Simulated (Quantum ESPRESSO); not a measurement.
# Si7Ge (alloy, x = 0.125, one random ordering in a cell of 16 atoms, cell built by hand): band edges, effective masses and transport, part 5 of 8

How do electrons and holes move in Si7Ge (alloy, x = 0.125, one random ordering in a cell of 16 atoms, cell built by hand)? Find the band edges, their curvature and the transport coefficients against doping.

Quantum ESPRESSO 7.5; DFT PBEsol, scalar-relativistic, plane waves, GBRV ultrasoft pseudopotentials.

So far, gap on the ground-state mesh (eV): step 2 (a first look on a coarse mesh) 0.485; step 3 (relaxation) 0.405. The relaxed cell has a = 7.718, c = 18.904 Å (conventional setting).

The structure was built from a prototype and need not be the compound's stable phase.

### 6. Bands along a path

The levels are followed along a path through the zone.

A path through the symmetry points, for the eye.

File bands.in:

```
 &control
  verbosity = 'high'
    calculation='bands',
    prefix='x',
    outdir='./tmp',
    pseudo_dir='./pseudo',
 /
 &system
  nbnd = 64
    ibrav=0,
    nat=16,
    ntyp=2,
    ecutwfc=45.0,
    ecutrho=270.0,
    occupations='fixed',
 /
 &electrons
  diago_full_acc = .true.
  diago_thr_init = 1.0d-9
    conv_thr=1.0d-12,
    mixing_beta=0.7,
    electron_maxstep=100,
 /
ATOMIC_SPECIES
 Si     28.0850  Si.upf
 Ge     72.6300  Ge.upf
CELL_PARAMETERS angstrom
     3.858926212    2.227952254    6.301354678
    -3.858926212    2.227952254    6.301354678
     0.000000000   -4.455904008    6.301354855
ATOMIC_POSITIONS crystal
 Si     0.686162923   0.686162923   0.191538484
 Si     0.686145910   0.686145910   0.686145910
 Si     0.191538484   0.686162923   0.686162923
 Si     0.187553393   0.687329960   0.187553393
 Si     0.686162923   0.191538484   0.686162923
 Si     0.687329960   0.187553393   0.187553393
 Ge     0.187548514   0.187548514   0.187548514
 Si     0.187553393   0.187553393   0.687329960
 Ge     0.812451486   0.812451486   0.812451486
 Si     0.812446607   0.812446607   0.312670040
 Si     0.313837077   0.808461516   0.313837077
 Si     0.312670040   0.812446607   0.812446607
 Si     0.808461516   0.313837077   0.313837077
 Si     0.812446607   0.312670040   0.812446607
 Si     0.313837077   0.313837077   0.808461516
 Si     0.313854090   0.313854090   0.313854090
K_POINTS crystal
 59
   0.000000000  0.000000000  0.000000000 1
   0.062500000  0.062500000  0.062500000 1
   0.125000000  0.125000000  0.125000000 1
   0.187500000  0.187500000  0.187500000 1
   0.250000000  0.250000000  0.250000000 1
   0.312500000  0.312500000  0.312500000 1
   0.375000000  0.375000000  0.375000000 1
   0.437500000  0.437500000  0.437500000 1
      [... 51 more points cut here ...]
```

The run is started by

```sh
$ OMP_NUM_THREADS=1 mpirun -n 4 pw.x -nk 4 -in bands.in > bands.out
```

What it wrote:

```text
[banner, memory and clock lines left out]
Program PWSCF v.7.5

     Atomic positions and unit cell read from directory:
     ./tmp/x.save/

     Message from routine setup:
     using ibrav=0 with symmetry is DISCOURAGED, use correct ibrav instead

     G-vector sticks info

     bravais-lattice index     =            0
     lattice parameter (alat)  =      14.5842  a.u.
     unit-cell volume          =    2193.5832 (a.u.)^3
     number of atoms/cell      =           16
     number of atomic types    =            2
     number of electrons       =        84.00
     number of Kohn-Sham states=           64
     kinetic-energy cutoff     =      45.0000  Ry
     charge density cutoff     =     270.0000  Ry
     Exchange-correlation= SLA  PW   PSX  PSC
                           (   1   4  10   8   0   0   0)

     celldm(1)=  14.584249  celldm(2)=   0.000000  celldm(3)=   0.000000
     celldm(4)=   0.000000  celldm(5)=   0.000000  celldm(6)=   0.000000

     crystal axes: (cart. coord. in units of alat)
               a(1) = (   0.500013   0.288683   0.816486 )
               a(2) = (  -0.500013   0.288683   0.816486 )
               a(3) = (   0.000000  -0.577365   0.816486 )

     reciprocal axes: (cart. coord. in units 2 pi/alat)
               b(1) = (  0.999974  0.577335  0.408254 )
               b(2) = ( -0.999974  0.577335  0.408254 )
               b(3) = (  0.000000 -1.154671  0.408254 )

     PseudoPot. # 1 for Si read from file:
     ./pseudo/Si.upf
     Pseudo is Ultrasoft + core correction, Zval =  4.0
     Using radial grid of  899 points,  6 beta functions with:
                l(1) =   0
                l(2) =   0
                l(3) =   1
                l(4) =   1
                l(5) =   2
                l(6) =   2
     Q(r) pseudized with  8 coefficients,  rinner =    0.900   0.900   0.900
                                                       0.900   0.900

     PseudoPot. # 2 for Ge read from file:
     ./pseudo/Ge.upf
     Pseudo is Ultrasoft + core correction, Zval = 14.0
     Using radial grid of  873 points,  6 beta functions with:
                l(1) =   0
                l(2) =   0
                l(3) =   1
                l(4) =   1
                l(5) =   2
                l(6) =   2
     Q(r) pseudized with  8 coefficients,  rinner =    1.400   1.400   1.400
                                                       1.400   1.400

     atomic species   valence    mass     pseudopotential
     Si                4.00    28.08500     Si( 1.00)
     Ge               14.00    72.63000     Ge( 1.00)

     12 Sym. Ops., with inversion, found

   Cartesian axes

     site n.     atom                  positions (alat units)
         1        Si     tau(   1) = (  -0.0000000   0.2855790   1.2768733  )
         2        Si     tau(   2) = (  -0.0000000   0.0000000   1.6806856  )
         3        Si     tau(   3) = (  -0.2473186  -0.1427894   1.2768733  )
         4        Si     tau(   4) = (  -0.2498948   0.1442768   0.8674647  )
         5        Si     tau(   5) = (   0.2473186  -0.1427894   1.2768733  )
         6        Si     tau(   6) = (   0.2498948   0.1442768   0.8674647  )
         7        Ge     tau(   7) = (  -0.0000000   0.0000000   0.4593922  )
         8        Si     tau(   8) = (   0.0000000  -0.2885536   0.8674647  )
         9        Ge     tau(   9) = (  -0.0000000   0.0000001   1.9900657  )
        10        Si     tau(  10) = (  -0.0000000   0.2885537   1.5819932  )
        11        Si     tau(  11) = (  -0.2473186   0.1427895   1.1725846  )
        12        Si     tau(  12) = (  -0.2498948  -0.1442768   1.5819932  )
        13        Si     tau(  13) = (   0.2473186   0.1427895   1.1725846  )
        14        Si     tau(  14) = (   0.2498948  -0.1442768   1.5819932  )
        15        Si     tau(  15) = (  -0.0000000  -0.2855789   1.1725847  )
        16        Si     tau(  16) = (  -0.0000000   0.0000000   0.7687724  )

   Crystallographic axes

     site n.     atom                  positions (cryst. coord.)
         1        Si     tau(   1) = (  0.6861629  0.6861629  0.1915385  )
         2        Si     tau(   2) = (  0.6861459  0.6861459  0.6861459  )
[...]
7        Ge     tau(   7) = (  0.1875485  0.1875485  0.1875485  )
         8        Si     tau(   8) = (  0.1875534  0.1875534  0.6873300  )
         9        Ge     tau(   9) = (  0.8124515  0.8124515  0.8124515  )
        10        Si     tau(  10) = (  0.8124466  0.8124466  0.3126700  )
        11        Si     tau(  11) = (  0.3138371  0.8084615  0.3138371  )
        12        Si     tau(  12) = (  0.3126700  0.8124466  0.8124466  )
        13        Si     tau(  13) = (  0.8084615  0.3138371  0.3138371  )
        14        Si     tau(  14) = (  0.8124466  0.3126700  0.8124466  )
        15        Si     tau(  15) = (  0.3138371  0.3138371  0.8084615  )
        16        Si     tau(  16) = (  0.3138541  0.3138541  0.3138541  )

     number of k points=    59
                       cart. coord. in units 2pi/alat
        k(    1) = (   0.0000000   0.0000000   0.0000000), wk =   0.0338983
        k(    2) = (   0.0000000   0.0000000   0.0765475), wk =   0.0338983
        k(    3) = (   0.0000000   0.0000000   0.1530951), wk =   0.0338983
        k(    4) = (   0.0000000   0.0000000   0.2296426), wk =   0.0338983
        k(    5) = (   0.0000000   0.0000000   0.3061902), wk =   0.0338983
        k(    6) = (   0.0000000   0.0000000   0.3827377), wk =   0.0338983
        [...]

                       cryst. coord.
        k(    1) = (   0.0000000   0.0000000   0.0000000), wk =   0.0338983
        k(    2) = (   0.0625000   0.0625000   0.0625000), wk =   0.0338983
        k(    3) = (   0.1250000   0.1250000   0.1250000), wk =   0.0338983
        k(    4) = (   0.1875000   0.1875000   0.1875000), wk =   0.0338983
        k(    5) = (   0.2500000   0.2500000   0.2500000), wk =   0.0338983
        k(    6) = (   0.3125000   0.3125000   0.3125000), wk =   0.0338983
        [...]

     Dense  grid:   164193 G-vectors     FFT dimensions: (  80,  80,  80)

     Smooth grid:    89385 G-vectors     FFT dimensions: (  64,  64,  64)

     Dynamical RAM for                 wfc:      10.92 MB

     Dynamical RAM for     wfc (w. buffer):      10.92 MB

     Dynamical RAM for           str. fact:       5.01 MB

     Dynamical RAM for           local pot:       0.00 MB

     Dynamical RAM for          nlocal pot:      49.14 MB

     Dynamical RAM for                qrad:       2.64 MB

     Dynamical RAM for          rho,v,vnew:      19.23 MB

     Dynamical RAM for           G-vectors:      10.08 MB

     Dynamical RAM for          h,s,v(r/c):       0.75 MB

     Dynamical RAM for          <psi|beta>:       0.28 MB

     Dynamical RAM for                 psi:      21.84 MB

     Dynamical RAM for                hpsi:      21.84 MB

     Dynamical RAM for                spsi:      21.84 MB

     Dynamical RAM for      wfcinit/wfcrot:      21.93 MB

     Dynamical RAM for           addusdens:     127.15 MB

     The potential is recalculated from file :
     ./tmp/x.save/charge-density

     Starting wfcs are   74 randomized atomic wfcs

     Band Structure Calculation
     Davidson diagonalization with overlap

     Computing kpt #:     1  of    15 on this pool

     Computing kpt #:     2  of    15 on this pool

     Computing kpt #:     3  of    15 on this pool

     Computing kpt #:     4  of    15 on this pool

     Computing kpt #:     5  of    15 on this pool

     Computing kpt #:     6  of    15 on this pool

     Computing kpt #:     7  of    15 on this pool

     Computing kpt #:     8  of    15 on this pool

     Computing kpt #:     9  of    15 on this pool

     Computing kpt #:    10  of    15 on this pool

     Computing kpt #:    11  of    15 on this pool

     Computing kpt #:    12  of    15 on this pool

     Computing kpt #:    13  of    15 on this pool

     Computing kpt #:    14  of    15 on this pool

     Computing kpt #:    15  of    15 on this pool

     ethr =  1.00E-09,  avg # of iterations = 45.5

     End of band structure calculation

          k = 0.0000 0.0000 0.0000 ( 11191 PWs)   bands (ev):

   -17.6985 -17.6983 -17.6983 -17.6979 -17.6977 -17.6977 -17.6722 -17.6722
   -17.6718 -17.6718  -5.6510  -3.5850  -3.3364  -3.2113  -3.2113  -1.7298
    -1.6736  -1.4101  -1.4101  -1.4087  -1.4087  -0.7137  -0.5988  -0.5452
    -0.5452   3.5330   3.5441   3.5441   3.5673   3.5673   3.5808   5.1443
     5.1443   5.1782   5.2249   5.2249   5.2871   5.2871   5.3557   6.4606
     6.4629   6.4629   6.8675   6.8863   7.1422   7.1422   7.1506   7.1506
     7.6125   7.7997   7.9053   7.9053   8.9782   8.9782   8.9956   9.3605
     9.6413   9.7251   9.7251   9.8016   9.8016   9.8084   9.9673   9.9673

          k = 0.0000 0.0000 0.0765 ( 11146 PWs)   bands (ev):

   -17.6985 -17.6982 -17.6982 -17.6979 -17.6977 -17.6977 -17.6722 -17.6722
   -17.6718 -17.6718  -5.6384  -3.5821  -3.3868  -3.2062  -3.2062  -1.9352
    -1.6445  -1.6445  -1.4591  -1.1636  -1.1636  -0.6993  -0.5301  -0.5301
    -0.5208   3.4908   3.4908   3.5228   3.5437   3.5784   3.5784   5.0541
     5.0541   5.1514   5.2317   5.2317   5.2320   5.2512   5.2512   6.2992
     6.4408   6.4408   6.8675   7.0068   7.1273   7.1273   7.2702   7.2702
     7.7158   7.8151   8.0053   8.0053   9.0111   9.0111   9.0196   9.4723
     9.6926   9.7154   9.7154   9.7853   9.8107   9.8107   9.9986   9.9986

          k = 0.0000 0.0000 0.1531 ( 11194 PWs)   bands (ev):

[...]
k = 0.0000 0.0000 0.2296 ( 11200 PWs)   bands (ev):

[...]
[... levels at further points cut ...]
          k = 0.0000 0.0000 0.0000 ( 11191 PWs)   bands (ev):

   -17.6985 -17.6983 -17.6983 -17.6979 -17.6977 -17.6977 -17.6722 -17.6722
   -17.6718 -17.6718  -5.6510  -3.5850  -3.3364  -3.2113  -3.2113  -1.7298
    -1.6736  -1.4101  -1.4101  -1.4087  -1.4087  -0.7137  -0.5988  -0.5452
    -0.5452   3.5330   3.5441   3.5441   3.5673   3.5673   3.5808   5.1443
     5.1443   5.1782   5.2249   5.2249   5.2871   5.2871   5.3557   6.4606
     6.4629   6.4629   6.8675   6.8863   7.1422   7.1422   7.1506   7.1506
     7.6125   7.7997   7.9053   7.9053   8.9782   8.9782   8.9956   9.3605
     9.6413   9.7251   9.7251   9.8016   9.8016   9.8084   9.9673   9.9673

     XML data file, pseudopotentials, collected wavefunctions
```

The job ended after 4.1 min (4 MPI ranks of Arm Neoverse V2, shared host; peak memory 0.22 GiB; 16 min of CPU time).

The electronic bands at the labelled points (eV, zero at the Fermi or highest occupied level of the dense run; v1 is the highest filled band, c1 the lowest empty one):

| point | v4 | v3 | v2 | v1 | c1 | c2 | c3 | c4 |
| --- | --- | --- | --- | --- | --- | --- | --- | --- |
| Γ | -1.11 | 0.00 | 0.00 | 0.00 | 0.41 | 0.42 | 0.68 | 0.68 |
| halfway | -1.13 | -1.13 | -0.29 | -0.29 | 0.64 | 0.86 | 0.86 | 1.37 |
| T | -0.86 | -0.86 | -0.71 | -0.71 | 1.24 | 1.31 | 1.34 | 1.34 |
| halfway | -1.85 | -1.77 | -0.90 | -0.79 | 1.68 | 1.69 | 1.76 | 2.02 |
| H2 | -1.52 | -1.47 | -1.45 | -1.41 | 2.29 | 2.29 | 2.36 | 2.46 |
| jump to H0 | -1.52 | -1.47 | -1.45 | -1.41 | 2.29 | 2.29 | 2.36 | 2.46 |
| halfway | -1.81 | -1.79 | -0.84 | -0.84 | 1.70 | 1.72 | 1.83 | 1.88 |
| L | -0.78 | -0.78 | -0.78 | -0.78 | 1.28 | 1.29 | 1.47 | 1.47 |
| halfway | -1.11 | -1.10 | -0.29 | -0.29 | 0.71 | 0.78 | 0.87 | 1.39 |
| Γ | -1.11 | 0.00 | 0.00 | 0.00 | 0.41 | 0.42 | 0.68 | 0.68 |
| halfway | -1.56 | -1.41 | -1.07 | -0.15 | 0.87 | 1.26 | 1.28 | 1.83 |
| S0 | -1.96 | -1.90 | -1.78 | -0.75 | 1.54 | 1.66 | 1.71 | 2.80 |
| jump to S2 | -1.96 | -1.90 | -1.78 | -0.75 | 1.54 | 1.66 | 1.71 | 2.80 |
| halfway | -1.69 | -1.56 | -1.56 | -1.04 | 1.15 | 1.28 | 1.99 | 2.57 |
| F | -1.44 | -1.35 | -1.33 | -1.29 | 0.96 | 1.08 | 2.25 | 2.29 |
| halfway | -1.28 | -1.22 | -0.82 | -0.81 | 0.49 | 1.41 | 1.77 | 1.81 |
| Γ | -1.11 | 0.00 | 0.00 | 0.00 | 0.41 | 0.42 | 0.68 | 0.68 |

On this path the gap is direct, 0.41 eV, with the valence top at Γ and the conduction bottom at Γ.

(Continued in part 6 of 8.)

[Launcher and loader lines and one remark on files are left out of these logs.]

[Logs are printed without paths, hosts, clocks, repeated set-up lines and the standing remarks that a program may print on its own settings, such as how far it seeks lower states.]

[Hosts, paths, dates, database ids (printed as entryN), source tags and the programs' standing remarks are cut or masked in the printed files.]
